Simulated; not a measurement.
**Twisted Janus MoSSe bilayer, 87.80° (78 atoms): cost and accuracy of settings**

One fixed geometry of twisted Janus MoSSe bilayer, 87.80° (78 atoms) is solved on a ladder of settings. A setting counts as converged where the r.m.s. difference of forces stays under 1 % of the r.m.s. force.

Program: an electronic-structure code. Level of theory: Kohn-Sham DFT, PBE+D3(BJ), PAW (set soft_2, large core), plane waves. Results are calculated unless marked as measured.

### 1. The structure

The cell holds 78 atoms: 26 Mo, 26 S and 26 Se. Cell: a = 11.610 Å, b = 11.610 Å, c = 21.660 Å, α = 90.0°, β = 90.0°, γ = 120.0°. It derives from MoSeS (Janus MoSSe). Janus MoSSe (a = 3.22 Å) under Janus MoSSe (a = 3.22 Å), bilayer, commensurate cell of 13 unit cells a layer, twist 87.80 deg; facing planes 3.2 Å apart; 12 Å of vacuum; layers as built, displaced by a Gaussian of 0.01 Å. Regions: layer 1, 39 atoms (13 Mo, 13 S and 13 Se); layer 2, 39 atoms (13 Mo, 13 S and 13 Se). Vacuum lies along c.

Before any run, some limits are plain. Beside vacuum, support functions can miss their usual error bounds without a warning. Only the Γ point is sampled in the main run, in a cell whose shortest periodic width is 10 Å.

### 2. Plane-wave single point

This run is the reference for what follows, at a cutoff of 420 eV.

Input file input.yaml:

```yaml
crystal:
  lattice:
    - [11.6099, 0.0, 0.0]
    - [-5.80495, 10.05447, 0.0]
    - [0.0, 0.0, 21.66]
  atoms:
    - { symbol: Mo, position: [0.1286, 0.17906, 0.35627] }
    - { symbol: S, position: [0.17859, 0.05195, 0.42618] }
    - { symbol: Se, position: [0.17698, 0.05135, 0.27741] }
    - { symbol: Mo, position: [0.20419, 0.4865, 0.35555] }
    - { symbol: S, position: [0.2546, 0.35736, 0.42612] }
    - { symbol: Se, position: [0.25702, 0.35987, 0.27713] }
    - { symbol: Mo, position: [0.28256, 0.79484, 0.35623] }
    - { symbol: S, position: [0.33158, 0.66573, 0.42641] }
    - { symbol: Se, position: [0.33286, 0.66719, 0.27736] }
    - { symbol: Mo, position: [0.35942, 0.10406, 0.35576] }
    - { symbol: S, position: [0.41098, 0.97453, 0.42617] }
    - { symbol: Se, position: [0.41175, 0.97464, 0.27642] }
    - { symbol: Mo, position: [0.43532, 0.40954, 0.35496] }
    - { symbol: S, position: [0.48592, 0.2825, 0.42723] }
    - { symbol: Se, position: [0.48534, 0.28108, 0.27728] }
    - { symbol: Mo, position: [0.51364, 0.71882, 0.35566] }
    - { symbol: S, position: [0.56519, 0.59052, 0.42571] }
    - { symbol: Se, position: [0.5636, 0.59033, 0.27675] }
    - { symbol: Mo, position: [0.58851, 0.02692, 0.35601] }
    - { symbol: S, position: [0.64122, 0.89701, 0.42607] }
    - { symbol: Se, position: [0.63945, 0.89649, 0.2765] }
    - { symbol: Mo, position: [0.66734, 0.33374, 0.35615] }
    - { symbol: S, position: [0.71883, 0.20481, 0.42568] }
    - { symbol: Se, position: [0.71797, 0.20653, 0.27697] }
    - { symbol: Mo, position: [0.74383, 0.64141, 0.35527] }
    - { symbol: S, position: [0.79218, 0.51298, 0.42573] }
    - { symbol: Se, position: [0.79368, 0.51272, 0.27686] }
    - { symbol: Mo, position: [0.82061, 0.94999, 0.35608] }
    - { symbol: S, position: [0.87128, 0.82056, 0.42651] }
    - { symbol: Se, position: [0.87068, 0.8205, 0.27736] }
    - { symbol: Mo, position: [0.89699, 0.2557, 0.35503] }
    - { symbol: S, position: [0.95126, 0.13129, 0.42526] }
    - { symbol: Se, position: [0.94723, 0.12821, 0.27687] }
    - { symbol: Mo, position: [0.97368, 0.56395, 0.35422] }
    - { symbol: S, position: [0.02608, 0.43641, 0.42625] }
    - { symbol: Se, position: [0.02544, 0.43716, 0.27688] }
    - { symbol: Mo, position: [0.05007, 0.87223, 0.35622] }
    - { symbol: S, position: [0.10199, 0.74293, 0.42527] }
    - { symbol: Se, position: [0.10274, 0.74384, 0.27774] }
    - { symbol: Mo, position: [0.83903, 0.84243, 0.65252] }
    - { symbol: S, position: [0.78748, 0.66221, 0.72315] }
    - { symbol: Se, position: [0.78841, 0.66472, 0.57447] }
    - { symbol: Mo, position: [0.91523, 0.61031, 0.65236] }
    - { symbol: S, position: [0.86605, 0.43083, 0.72326] }
    - { symbol: Se, position: [0.86473, 0.43288, 0.57361] }
    - { symbol: Mo, position: [0.14698, 0.91965, 0.65252] }
    - { symbol: S, position: [0.09552, 0.74009, 0.72313] }
    - { symbol: Se, position: [0.09608, 0.74074, 0.57352] }
    - { symbol: Mo, position: [0.7629, 0.07387, 0.65149] }
    - { symbol: S, position: [0.7108, 0.89399, 0.72225] }
    - { symbol: Se, position: [0.71133, 0.8951, 0.57365] }
    - { symbol: Mo, position: [0.99357, 0.38122, 0.6523] }
    - { symbol: S, position: [0.94027, 0.20008, 0.72311] }
    - { symbol: Se, position: [0.94071, 0.20027, 0.57363] }
    - { symbol: Mo, position: [0.22435, 0.68786, 0.65205] }
    - { symbol: S, position: [0.17126, 0.50921, 0.72309] }
    - { symbol: Se, position: [0.17212, 0.50959, 0.57377] }
    - { symbol: Mo, position: [0.45711, 0.99792, 0.65178] }
    - { symbol: S, position: [0.40407, 0.81863, 0.72384] }
    - { symbol: Se, position: [0.40423, 0.81664, 0.5736] }
    - { symbol: Mo, position: [0.07107, 0.15114, 0.65182] }
    - { symbol: S, position: [0.01945, 0.9703, 0.72334] }
    - { symbol: Se, position: [0.01847, 0.97028, 0.57504] }
    - { symbol: Mo, position: [0.30167, 0.45718, 0.65213] }
    - { symbol: S, position: [0.25033, 0.27915, 0.72336] }
    - { symbol: Se, position: [0.24841, 0.27833, 0.5745] }
    - { symbol: Mo, position: [0.53164, 0.7664, 0.65192] }
    - { symbol: S, position: [0.47968, 0.58369, 0.7229] }
    - { symbol: Se, position: [0.48073, 0.58567, 0.57391] }
    - { symbol: Mo, position: [0.37853, 0.22811, 0.65282] }
    - { symbol: S, position: [0.32645, 0.04781, 0.72249] }
    - { symbol: Se, position: [0.32803, 0.0483, 0.57396] }
    - { symbol: Mo, position: [0.60919, 0.53526, 0.65196] }
    - { symbol: S, position: [0.55823, 0.35387, 0.72383] }
    - { symbol: Se, position: [0.5587, 0.35512, 0.57401] }
    - { symbol: Mo, position: [0.68686, 0.302, 0.65298] }
    - { symbol: S, position: [0.63533, 0.12506, 0.72295] }
    - { symbol: Se, position: [0.6341, 0.12371, 0.57323] }
kpoints:
  mp_grid: { grid: [1, 1, 1] }
hamiltonian:
  xc: pbe
  dispersion: d3bj
  pseudopotentials: { kind: paw, core: large }
scf:
  occupations: { method: fixed }
output:
  forces: true
  populations: true
  dos:
    method: { smearing: { sigma: 0.1 } }
    de: 0.1
    projected:
      site_lists:
        Mo: [Mo]
        S: [S]
        Se: [Se]
        layer_1: [0, 1, 2, 3, 4, 5, 6, 7, 8, 9, 10, 11, 12, 13, 14, 15, 16, 17, 18, 19, 20, 21, 22, 23, 24, 25, 26, 27, 28, 29, 30, 31, 32, 33, 34, 35, 36, 37, 38]
        layer_2: [39, 40, 41, 42, 43, 44, 45, 46, 47, 48, 49, 50, 51, 52, 53, 54, 55, 56, 57, 58, 59, 60, 61, 62, 63, 64, 65, 66, 67, 68, 69, 70, 71, 72, 73, 74, 75, 76, 77]
  eigenvalues: true
  write_density: true
  write_potential: true
  volumetric_format: npy
  elf: true
```

Command:

```
$ dft run input.yaml --threads 4 --pin off --max-ram 8192MiB --backend cpu --events-out ev --progress --plain --runs-dir out
```

Numbers of over 12 decimals in the logs are rounded to 6 here.

What it wrote:

```text
Engine: dft, aarch64-unknown-linux-gnu
Pseudopotentials: kind: paw
Pseudopotential: Mo, paw, valence charge 14, recommended cutoff 420 eV (normal), Mo.paw
Pseudopotential: S, paw, valence charge 6, recommended cutoff 420 eV (normal), S.paw
Pseudopotential: Se, paw, valence charge 6, recommended cutoff 420 eV (normal), Se.paw#standard-large-core
Functional definition: PBE
  parameter kappa = 0.804
  parameter beta = 0.066725
  exchange = pbe_x(kappa = kappa, mu = beta*pi^2/3)
  correlation = pbe_c(beta = beta)
Crystal: 78 atoms, lattice volume = 2528.402 Å³
Basis set: ecut = 420 eV, 49423 PW (Γ), exchange–correlation on 160×160×300 points (8 copies of the dense FFT grid, shifted against one another)
Bands: 416, of which v1, the nominal top of the filled ones, is band 338 counted from 1 (337 counted from 0)
Symmetry: 1 space group operations
Space group: P1 (ITA 1), of the structure as read, at distance tolerance 1.4e-4 Å
k-points: 1
Non-local potential: Mo, projectors of the file, l = 0: 3, l = 1: 2, l = 2: 2, l = 3: 1
Non-local potential: S, projectors of the file, l = 0: 2, l = 1: 2, l = 2: 2
Non-local potential: Se, projectors of the file, l = 0: 2, l = 1: 2, l = 2: 2
PAW form: soft (Blöchl's): semilocal exchange-correlation on the pseudo side does not see the compensation charge
PAW one-centre angular grid: Mo, 590 points (default); XC on 64 Gauss nodes
PAW one-centre angular grid: S, 110 points (default); XC on 64 Gauss nodes
PAW one-centre angular grid: Se, 110 points (default); XC on 64 Gauss nodes
Initial density: superposition of atomic densities (neutral atoms: chi_scale 0, normalization atom)
Initial wavefunctions: pseudopotential atomic-orbital guess
Functional: x = pbe(κ = 0.804, μ = 0.219515), c = pbe(β = 0.066725)
SCF iter   1: F=—  HF=-219465.992354 eV  |F-HF|=—  |Δ(HF+E_count)|=         —  Δρ=6.02e-2  dr2=1.38e2  ethr=3.10e-3  ⟨swp⟩=6.0  Hψ=1592  notcnv=0  defer=72
preconditioner: auto → Resta (q_TF=auto, 2.190 Å⁻¹)  ε∞=4.6  [insulator: Δε(μ)=1.349 eV  Ē_g=8.372 eV  n_scr=428 (ndim 8)  ℏωp=16.0 eV  f_vac=0.394  ε∞_Penn≈4.6  vacuum switching on, ρ_ref=5.1e-3 e/Å³]
SCF iter   2: F=—  HF=-219442.381127 eV  |F-HF|=—  |Δ(HF+E_count)|=    2.36e1  Δρ=2.66e-2  dr2=5.84e1  ethr=3.10e-3  ⟨swp⟩=4.0  Hψ=897  notcnv=0  defer=66
SCF iter   3: F=—  HF=-219435.637619 eV  |F-HF|=—  |Δ(HF+E_count)|=    6.74e0  Δρ=1.44e-2  dr2=5.26e0  ethr=3.10e-3  ⟨swp⟩=3.0  Hψ=646  notcnv=0  defer=66
SCF iter   4: F=—  HF=-219434.481514 eV  |F-HF|=—  |Δ(HF+E_count)|=    1.16e0  Δρ=4.63e-3  dr2=2.15e0  ethr=7.79e-4  ⟨swp⟩=5.0  Hψ=869  notcnv=0  defer=74
SCF iter   5: F=—  HF=-219434.265008 eV  |F-HF|=—  |Δ(HF+E_count)|=   2.17e-1  Δρ=2.22e-3  dr2=3.21e-1  ethr=3.18e-4  ⟨swp⟩=3.0  Hψ=542  notcnv=0  defer=73
SCF iter   6: F=—  HF=-219434.265947 eV  |F-HF|=—  |Δ(HF+E_count)|=   9.39e-4  Δρ=1.54e-3  dr2=1.76e-1  ethr=4.75e-5  ⟨swp⟩=4.0  Hψ=533  notcnv=0  defer=76
SCF iter   7: F=—  HF=-219434.257565 eV  |F-HF|=—  |Δ(HF+E_count)|=   8.38e-3  Δρ=6.51e-4  dr2=2.18e-2  ethr=2.60e-5  ⟨swp⟩=4.0  Hψ=533  notcnv=0  defer=76
SCF iter   8: F=—  HF=-219434.258699 eV  |F-HF|=—  |Δ(HF+E_count)|=   1.13e-3  Δρ=3.56e-4  dr2=9.90e-3  ethr=3.23e-6  ⟨swp⟩=3.0  Hψ=670  notcnv=0  defer=76
SCF iter   9: F=—  HF=-219434.258696 eV  |F-HF|=—  |Δ(HF+E_count)|=   2.87e-6  Δρ=2.74e-4  dr2=6.06e-3  ethr=1.46e-6  ⟨swp⟩=2.0  Hψ=503  notcnv=0  defer=76
SCF iter  10: F=—  HF=-219434.258127 eV  |F-HF|=—  |Δ(HF+E_count)|=   5.69e-4  Δρ=6.63e-5  dr2=2.00e-4  ethr=8.96e-7  ⟨swp⟩=2.0  Hψ=523  notcnv=0  defer=75
SCF iter  11: F=—  HF=-219434.258110 eV  |F-HF|=—  |Δ(HF+E_count)|=   1.71e-5  Δρ=4.01e-5  dr2=9.26e-5  ethr=2.96e-8  ⟨swp⟩=3.0  Hψ=664  notcnv=0  defer=75
SCF iter  12: F=—  HF=-219434.260021 eV  |F-HF|=—  |Δ(HF+E_count)|=   1.91e-3  Δρ=1.71e-5  dr2=1.13e-5  ethr=1.37e-8  ⟨swp⟩=2.0  Hψ=572  notcnv=0  defer=75
SCF iter  13: F=—  HF=-219434.260025 eV  |F-HF|=—  |Δ(HF+E_count)|=   3.29e-6  Δρ=1.58e-5  dr2=1.87e-5  ethr=1.67e-9  ⟨swp⟩=3.0  Hψ=645  notcnv=0  defer=75
SCF iter  14: F=—  HF=-219434.260024 eV  |F-HF|=—  |Δ(HF+E_count)|=   1.18e-6  Δρ=5.08e-6  dr2=7.10e-7  ethr=1.67e-9  ⟨swp⟩=3.0  Hψ=635  notcnv=0  defer=75
SCF iter  15: F=—  HF=-219434.260024 eV  |F-HF|=—  |Δ(HF+E_count)|=   3.74e-7  Δρ=2.62e-6  dr2=4.32e-7  ethr=1.05e-10  ⟨swp⟩=2.0  Hψ=584  notcnv=0  defer=75
SCF iter  16: F=—  HF=-219434.260024 eV  |F-HF|=—  |Δ(HF+E_count)|=   3.09e-8  Δρ=1.35e-6  dr2=1.49e-7  ethr=6.39e-11  ⟨swp⟩=3.0  Hψ=534  notcnv=0  defer=75
SCF iter  17: F=-219434.260024 eV  HF=-219434.260024 eV  |F-HF|=8.13e-8  |Δ(HF+E_count)|=   6.66e-9  Δρ=1.10e-6  dr2=9.13e-8  ethr=1.48e-11  ⟨swp⟩=23.0  Hψ=4284  notcnv=0
SCF 1 converged in 17 iterations: F = -219434.260024 eV  dr2 = 9.13e-8
  greatest PAW one-centre occupation: 0.998 electrons in one spin orbital (limit 2), on the Mo atom at site 0 (counted from 0), in its partial waves of l = 0
WARN: The output density's exchange-correlation potential varies sharply where the density is thin. Do not read a vacuum level from v_tot or v_xc, or from such a field of the output density. On a cell that repeats whose density bears no net charge and no dipole along the vacuum's axis use v_es (v_loc + v_h of the components); [...]
SCF converged after 17 iterations
Free energy (F): -219434.260024 eV
Harris-Foulkes:  -219434.260024 eV  (|F-HF|=8.13e-8)
Internal energy: -219434.260024 eV  (E = F + TS)
E sigma→0 (E₀):  -219434.260024 eV
Fermi energy:    4.069024 eV
--- Per-component energies (eV) ---
  E_band       = -8466.844089
  E_kinetic    = 16917.034132
  E_local      = -311015.672812  (includes V_loc(G=0)·N_el)
  E_nonlocal   = 5848.569369
  E_hartree    = 147130.892560
  E_xc         = -12271.175898
  E_vxc        = -10384.730187  (∫ρ·V_xc dr)
  E_paw        = -156160.348408  (= ΣΔE_a)
  E_vpaw       = -4093.802686  (= ΣTr[D̂ρ^β])
  E_aug_tail   = 0.001276  (compensation charges beyond the density's cutoff)
  E_ewald      = 90146.555306
  E_disp       = -30.115548  (pairwise vdW)
  E_smearing   = -0.000000  (= −TS)
  E_closure    = 0.000000  (closes the sum)
  Σ components = -219434.260024   (vs F -219434.260024, Δ=0.00e0)
--- Forces (eV/Å), atoms counted from 1 ---
  atom   1  Mo    -0.34320528     0.26336685    -0.55278688
  atom   2  S      0.22904002    -0.07222972     0.24627952
  atom   3  Se     0.29593275    -0.05662142    -0.11102100
  atom   4  Mo     0.04992555     0.09780534     0.06387169
  atom   5  S      0.12436949     0.32557222    -0.01951371
  atom   6  Se    -0.11789354    -0.17544442    -0.15782983
  atom   7  Mo    -0.11773074     0.21441833    -0.24787438
  atom   8  S      0.23079608    -0.02519820     0.03606957
  atom   9  Se     0.09332798    -0.04404365    -0.08943225
  atom  10  Mo    -0.06320251    -0.48490446     0.00217842
  atom  11  S     -0.19752961     0.09415889     0.20658381
  atom  12  Se    -0.31379278     0.00232125     0.16988973
  atom  13  Mo    -0.00628538     0.24891190     0.53037380
  atom  14  S      0.08623762    -0.05875082    -0.33573870
[...]
atom  77  S      0.08461803    -0.20203646     0.10576936
  atom  78  Se    -0.00690774     0.08951064    -0.12483604
  max |Σ_I F_I| component: 2.24e-5 eV/Å
--- Band table (eV) ---
  k-point 0: bands = ["-57.3766", "-57.3622", "-57.3607", "-57.3576", [... 400 levels ...], "6.8360", "6.8551", "6.8576", "6.8710", "6.8832", "6.8983", "7.1539", "7.1672", "7.2641", "7.2830", "7.2838", "7.2957"]
--- Löwdin populations: 78 sites ---
  site symbol       q [e]
     0     Mo     13.7022
     1      S      6.0656
     2     Se      6.0433
[...]
77     Se      6.0374
  spilling = 0.007486 (of n_electrons = 676.000000)
```

Elapsed: 52 s, on 4 threads of Arm Neoverse V2, shared host; peak memory 3.1 GiB; 3.3 min of CPU time.

The program notes that potentials were chosen by core size and the exchange-correlation potential is rough where the density is thin.

The run gave:

| Property | Result |
| --- | --- |
| free energy | -219434.2600 eV |
| free energy per atom | -2813.2597 eV/atom |
| SCF cycles | 17 |
| r.m.s. force component | 0.2096 eV/Å |
| longest force | 0.8504 eV/Å |
| Fermi energy | 4.069 eV |
| gap (highest filled to lowest empty level) | 1.147 eV |
| spilling of the projection | 0.007486 |

The r.m.s. force component of 0.21 eV/Å sets the scale for the differences below.

### 3. Cutoff 600 eV

A higher cutoff tests whether the basis of the reference is converged. It goes from 420 to 600 eV.

Changes to input.yaml since step 2:

```diff
@@ -19,3 +19,3 @@
   dos:
-    method: { smearing: { sigma: 0.1 } }
+    method: { smearing: { sigma: 0.08 } }
     de: 0.1
@@ -29,5 +29,3 @@
   eigenvalues: true
-  write_density: true
-  write_potential: true
-  volumetric_format: npy
-  elf: true
+basis:
+  ecutwfc: "600 eV"
```

What it wrote:

```text
[...]
Crystal: 78 atoms, lattice volume = 2528.402 Å³
Basis set: ecut = 600 eV, 84345 PW (Γ), exchange–correlation on 192×192×360 points (8 copies of the dense FFT grid, shifted against one another)
Bands: 416, of which v1, the nominal top of the filled ones, is band 338 counted from 1 (337 counted from 0)
Symmetry: 1 space group operations
[...]
k-points: 1
[...]
SCF iter   1: F=—  HF=-219465.988023 eV  |F-HF|=—  |Δ(HF+E_count)|=         —  Δρ=6.02e-2  dr2=1.38e2  ethr=3.10e-3  ⟨swp⟩=6.0  Hψ=1659  notcnv=0  defer=72
[...]
SCF iter  16: F=—  HF=-219434.314435 eV  |F-HF|=—  |Δ(HF+E_count)|=   2.15e-9  Δρ=1.38e-6  dr2=1.17e-7  ethr=1.01e-10  ⟨swp⟩=2.0  Hψ=505  notcnv=0  defer=71
SCF iter  17: F=-219434.314435 eV  HF=-219434.314435 eV  |F-HF|=7.56e-8  |Δ(HF+E_count)|=   3.70e-9  Δρ=1.02e-6  dr2=8.52e-8  ethr=1.48e-11  ⟨swp⟩=16.0  Hψ=2369  notcnv=0
SCF 1 converged in 17 iterations: F = -219434.314435 eV  dr2 = 8.52e-8
[...]
SCF converged after 17 iterations
Free energy (F): -219434.314435 eV
[...]
Internal energy: -219434.314435 eV  (E = F + TS)
E sigma→0 (E₀):  -219434.314435 eV
Fermi energy:    4.069014 eV
[...]
Σ components = -219434.314435   (vs F -219434.314435, Δ=0.00e0)
--- Forces (eV/Å), atoms counted from 1 ---
  atom   1  Mo    -0.34317195     0.26334644    -0.55315660
  atom   2  S      0.22904371    -0.07225901     0.24561902
  atom   3  Se     0.29589149    -0.05661549    -0.10991932
  atom   4  Mo     0.04992156     0.09778993     0.06348409
[...]
atom  78  Se    -0.00689233     0.08951986    -0.12369134
  max |Σ_I F_I| component: 3.04e-5 eV/Å
--- Band table (eV) ---
[...]
--- Löwdin populations: 78 sites ---
  site symbol       q [e]
     0     Mo     13.7021
     1      S      6.0657
     2     Se      6.0434
[...]
77     Se      6.0374
  spilling = 0.007487 (of n_electrons = 676.000000)
```

Wall time 80 s (4 threads); peak memory 5 GiB.

Forces differ from the reference by 0.45 meV/Å r.m.s., 0.22 % of their size, well within a tolerance of 1 %; the energy by -0.70 meV/atom. It took 80 s and 17 cycles; the reference's time can't be set against it, since the two runs asked for unlike analyses.

### 4. K-mesh 2×2×1

Large cells are often run on few k-points; this run checks whether the reference had enough.

Changes to input.yaml since step 3:

```diff
@@ -8,3 +8,3 @@
 kpoints:
-  mp_grid: { grid: [1, 1, 1] }
+  mp_grid: { grid: [2, 2, 1] }
 hamiltonian:
@@ -17,5 +17,5 @@
   forces: true
-  populations: true
+  populations: intrinsic
   dos:
-    method: { smearing: { sigma: 0.08 } }
+    method: { smearing: { sigma: 0.15 } }
     de: 0.1
@@ -29,3 +29 @@
   eigenvalues: true
-basis:
-  ecutwfc: "600 eV"
```

What it wrote:

```text
[...]
Crystal: 78 atoms, lattice volume = 2528.402 Å³
Basis set: ecut = 420 eV, 49423 PW (Γ), exchange–correlation on 160×160×300 points (8 copies of the dense FFT grid, shifted against one another)
Bands: 416, of which v1, the nominal top of the filled ones, is band 338 counted from 1 (337 counted from 0)
Symmetry: 1 space group operations
[...]
k-points: 4
[...]
SCF iter   1: F=—  HF=-219465.165585 eV  |F-HF|=—  |Δ(HF+E_count)|=         —  Δρ=6.04e-2  dr2=1.39e2  ethr=3.10e-3  ⟨swp⟩=5.5  Hψ=6698  notcnv=0  defer=296
[...]
SCF iter  16: F=—  HF=-219433.162993 eV  |F-HF|=—  |Δ(HF+E_count)|=   2.53e-8  Δρ=1.36e-6  dr2=1.12e-7  ethr=1.63e-10  ⟨swp⟩=3.0  Hψ=2227  notcnv=0  defer=281
SCF iter  17: F=-219433.162992 eV  HF=-219433.162993 eV  |F-HF|=6.66e-8  |Δ(HF+E_count)|=   3.00e-9  Δρ=1.04e-6  dr2=7.82e-8  ethr=1.48e-11  ⟨swp⟩=17.0  Hψ=10335  notcnv=0
SCF 1 converged in 17 iterations: F = -219433.162992 eV  dr2 = 7.82e-8
[...]
SCF converged after 17 iterations
Free energy (F): -219433.162992 eV
[...]
Internal energy: -219433.162992 eV  (E = F + TS)
E sigma→0 (E₀):  -219433.162992 eV
Fermi energy:    4.061459 eV
[...]
Σ components = -219433.162992   (vs F -219433.162992, Δ=0.00e0)
--- Forces (eV/Å), atoms counted from 1 ---
  atom   1  Mo    -0.34662960     0.26019601    -0.54059025
  atom   2  S      0.23323740    -0.06885798     0.27220829
  atom   3  Se     0.29457615    -0.05571348    -0.13707674
  atom   4  Mo     0.06081410     0.10116145     0.08212231
[...]
atom  78  Se    -0.01381181     0.08631129    -0.14039550
  max |Σ_I F_I| component: 3.00e-5 eV/Å
--- Band table (eV) ---
[...]
--- intrinsic populations: 78 sites ---
  site symbol       q [e]
     0     Mo     13.7774
     1      S      6.1263
     2     Se      6.1034
[...]
77     Se      6.0961
  spilling = -0.000000 (of n_electrons = 676.000000)
```

It took 4.4 min on 4 threads; peak memory 6.6 GiB; 17 min of CPU time.

The program notes that it cut back its work space to fit the memory limit.

Forces differ from the reference by 12 meV/Å r.m.s., 5.5 % of their size, far over a tolerance of 1 %; the energy by +14 meV/atom. It took 4.4 min and 17 cycles; the reference's time can't be set against it, since the two runs asked for unlike analyses. This is the tighter run, so the reference isn't converged in this setting (nor is this run shown to be).

[end of part 1 of 3]

[Logs are printed without paths, hosts, clocks, repeated set-up lines and the standing remarks that a program may print on its own settings, such as how far it seeks lower states.]

[Hosts, paths, dates, database ids (printed as entryN), source tags and the programs' standing remarks are cut or masked in the printed files.]
